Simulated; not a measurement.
# LaGaS3 in R-3c, a phase reached by a soft mode: a soft mode frozen in, part 2 of 2

Aim: this structure of LaGaS3 in R-3c, a phase reached by a soft mode is to be tested for unstable modes, and one is followed downhill.

DFT PBEsol, scalar-relativistic, plane waves, PAW; PAW set soft_1.

So far. Step 5 (Energy along the mode, all amplitudes (two of the runs …): The lowest of the steps tried is at 0.14 Å, 0.437 meV/atom below the parent; the bottom of the well need not coincide with a step. Step 7 (The new phase in its own primitive cell): The largest force component left is 0.86 meV/Å and the pressure is 0.000 GPa, within the tolerances set. The cell now holds 20.73 Å³/atom.

The structure was built from a prototype and need not be the compound's stable phase.

### 8. Modes of the new phase (continued)

Patterns of degenerate modes are one choice out of their space. The modes at Γ (shares of kinetic energy by element, %):

```csv
mode,frequency (cm⁻¹),symmetry,La %,Ga %,S %
1,0.0,acoustic,46,23,32
2,0.0,acoustic,46,23,32
3,0.0,acoustic,46,23,32
4,8.1,B,16,12,72
5,47.8,B,79,6,15
6,62.4,B,33,53,14
7,64.8,A,23,1,76
8,68.1,B,46,5,49
9,80.4,A,27,66,8
10,89.4,B,33,45,22
11,97.2,A,55,2,43
12,106.7,B,42,17,41
13,122.2,B,25,2,73
14,127.3,A,22,3,75
15,152.8,B,9,44,46
16,168.7,A,1,60,39
17,170.0,B,5,6,89
18,179.8,A,8,83,9
19,200.3,B,11,7,82
20,214.9,A,0,21,79
21,220.5,A,1,12,87
22,223.7,A,12,15,74
23,228.4,B,3,24,73
24,261.7,B,3,19,78
25,276.8,A,5,1,94
26,281.7,A,0,4,96
27,286.9,B,3,7,90
28,328.6,B,1,5,94
29,344.2,A,1,11,89
30,350.6,B,0,2,97
```

Displacements in mode 5 (47.8 cm⁻¹), the largest set to 1:
```
La1 -0.42  0.00  0.24
La2  1.00  0.00 -0.34
Ga3 -0.15 -0.20 -0.20
Ga4 -0.15  0.20 -0.20
S5  -0.40  0.00  0.53
S6  -0.45  0.00  0.31
S7  -0.19  0.13  0.13
S8  -0.30  0.09  0.11
S9  -0.19 -0.13  0.13
S10 -0.30 -0.09  0.11
```

Displacements in mode 23 (228.4 cm⁻¹), the largest set to 1:
```
La1 -0.04  0.00 -0.12
La2 -0.06  0.00 -0.12
Ga3 -0.17  0.40 -0.26
Ga4 -0.17 -0.40 -0.26
S5   0.02  0.00  0.08
S6   1.00  0.00  0.87
S7  -0.14  0.41  0.33
S8   0.22  0.66  0.27
S9  -0.14 -0.41  0.33
S10  0.22 -0.66  0.27
```

Optical modes at the zone centre, without and with the macroscopic field of the longitudinal modes; each column is sorted by frequency, so a row need not hold one and the same mode. Modes with and without the field, by row:

```csv
rank among optical modes,no field (cm⁻¹),"q along (1, 0, 0) (cm⁻¹)","q along (0, 1, 0) (cm⁻¹)","q along (0, 0, 1) (cm⁻¹)"
1,8.1,21.7,8.1,32.5
2,47.8,52,47.8,54.6
3,62.4,62.8,62.4,64.3
4,64.8,64.8,68.1,64.8
5,68.1,80,74.2,80.4
6,80.4,80.4,84.9,86.8
7,89.4,89.9,89.4,97.2
8,97.2,97.2,106.7,102.3
9,106.7,119.8,113.1,106.7
10,122.2,127.3,122.2,122.9
11,127.3,142.4,132.3,127.3
12,152.8,162.2,152.8,158.4
13,168.7,168.7,169.2,168.7
14,170,174.9,170,171.8
15,179.8,179.8,181.5,179.8
16,200.3,214.9,200.3,209.2
17,214.9,215,215.8,214.9
18,220.5,220.5,220.5,220.5
19,223.7,223.7,228.4,223.7
20,228.4,251.9,261.7,245.4
21,261.7,276.8,276.1,276.8
22,276.8,278.8,281.7,281.7
23,281.7,281.7,286.9,281.8
24,286.9,298.5,303.5,309.2
25,328.6,328.7,328.6,333.9
26,344.2,344.2,350.6,344.2
27,350.6,350.6,352.6,352.2
```

Born charge (rows field, columns displacement) (e), principal values of the symmetric part by kind of site:

```
atom  atoms with these values    low  middle   high   mean
 La1                        1   4.09    4.57   4.60   4.42
 La2                        1   3.99    4.39   4.86   4.41
 Ga3                        2   3.59    4.20   4.49   4.10
  S5                        1  -3.65   -2.72  -2.38  -2.92
  S6                        1  -3.32   -2.81  -2.45  -2.86
  S7                        2  -3.22   -2.85  -2.32  -2.80
  S8                        2  -3.20   -3.06  -2.22  -2.83
```

In full for S8:

```
-2.30 -0.34  0.23
-0.13 -3.14 -0.05
-0.01  0.04 -3.05
```

High-frequency dielectric tensor:

```
10.59  0.00 -0.22
 0.00 10.52  0.00
-0.22  0.00 10.84
```

Static dielectric tensor (ions relaxed, fixed cell):

```
 443    0  587
   0   45    0
 587    0 1001
```

Transverse modes. Lines of the infrared spectrum (strongest = 100):

```csv
position (cm⁻¹),relative intensity
8,26
48,17
62,7.0
65,20
68,32
80,5.0
89,2.7
97,16
107,41
122,7.1
127,4.2
153,17
169,1.1
170,6.5
180,4.8
200,51
215,12
220,1.0
224,100
228,57
262,36
277,0.6
282,0.0
287,9.0
329,3.1
344,6.5
351,1.2
```

Before it was imposed, the acoustic sum rule was missed by 1.4e-4 eV/Å² and the charge sum rule by 0.079 e. The charge miss is large and points to the mesh or the basis. The lowest optical mode is real, 8.1 cm⁻¹.

The log warns of the k mesh: “the force constants stand on the 4×4×4 k-mesh, whose period is 11.31 times the interband length at k = (0.0000, 0.0000, 0.0000), direct gap 0.781 eV, under 14: take them and everything formed from them as unconverged”.

### 9. The phases reached

The phases reached along the modes that were followed are set side by side.

Energies are those of the first relaxation, on the mesh of the frozen mode; space group, volume and gap are those of the last relaxation. Phases, by row:

| mode frozen in | space group | energy from parent (meV/atom) | volume (Å³/atom) | gap on mesh (eV) | lowest zone-centre optical mode (cm⁻¹) | largest shift (Å) |
| --- | --- | --- | --- | --- | --- | --- |
| parent | R-3c | 0 | 20.55 | 0.455 | – | – |
| q = (0, 0, 0), 43i cm⁻¹ | Cc | -3.16 | 20.8 | 0.765 | 60.5 | 0.263 |
| q = (0, 0, 0), 43i cm⁻¹ | C2 | -1.81 | 20.73 | 0.781 | 8.1 | 0.263 |

### 10. Results

```
unstable mode of the parent                                                      : q = (0, 0, 0), 43i cm⁻¹
depth at the lowest point sampled                                                : 0.437 meV/atom
largest atomic shift at that point                                               : 0.14 Å
space group reached (within 0.01 Å)                                              : C2
energy gained over the parent (first relaxation, on the mesh of the frozen mode) : 1.81 meV/atom
volume per atom, phase reached                                                   : 20.7 Å³
gap on the k-mesh, phase reached                                                 : 0.781 eV
lowest optical zone-centre mode, phase reached                                   : 8.1 cm⁻¹
highest optical mode at the zone centre (no LO-TO term), phase reached           : 351 cm⁻¹
```

What this shows: Along this mode the structure falls into C2, 1.81 meV/atom below the parent. At the parent's cell the well is 0.437 meV/atom deep on the steps tried, with its lowest point at a shift of 0.14 Å. Relaxing atoms and cell changes the gain by +1.38 meV/atom against the lowest step (energies at zero smearing). Most of the total comes from this relaxation. The new phase has no imaginary mode at the zone centre of its cell; other wavevectors were not checked. How so shallow a well moves with the k mesh was not tested. Of the 2 patterns followed to their end from this parent, this one ends 1.34 meV/atom above the lowest, Cc. Each path keeps the symmetry of its pattern, so a lower phase may lie along a pattern not tried. With the field response the log warns that the k mesh is coarse for the force constants too, so the frequencies may not be converged. In at least one run the field response is not settled by the k meshes in reach, so its dielectric tensor, Born charges and longitudinal modes are rough. An optical mode within 15 cm⁻¹ of zero is at the mercy of small errors in the force constants, and even its sign is uncertain. Spin-orbit coupling is left out, which can matter for the heavy elements here. The PAW files were made for PBE and serve the other functionals too. The starting cell was built on a prototype and not taken from a measurement, so the phase need not exist.

Cost of the run (DFPT phonons, PBEsol, LaGaS3, 10 atoms, k-mesh 4×4×4, cutoff 420 eV): 5.9 min of wall time on 8 threads of Arm Neoverse V1, shared host.

[Logs are printed without paths, hosts, clocks, repeated set-up lines and the standing remarks that a program may print on its own settings, such as how far it seeks lower states.]

[Hosts, paths, dates, database ids (printed as entryN), source tags and the programs' standing remarks are cut or masked in the printed files.]
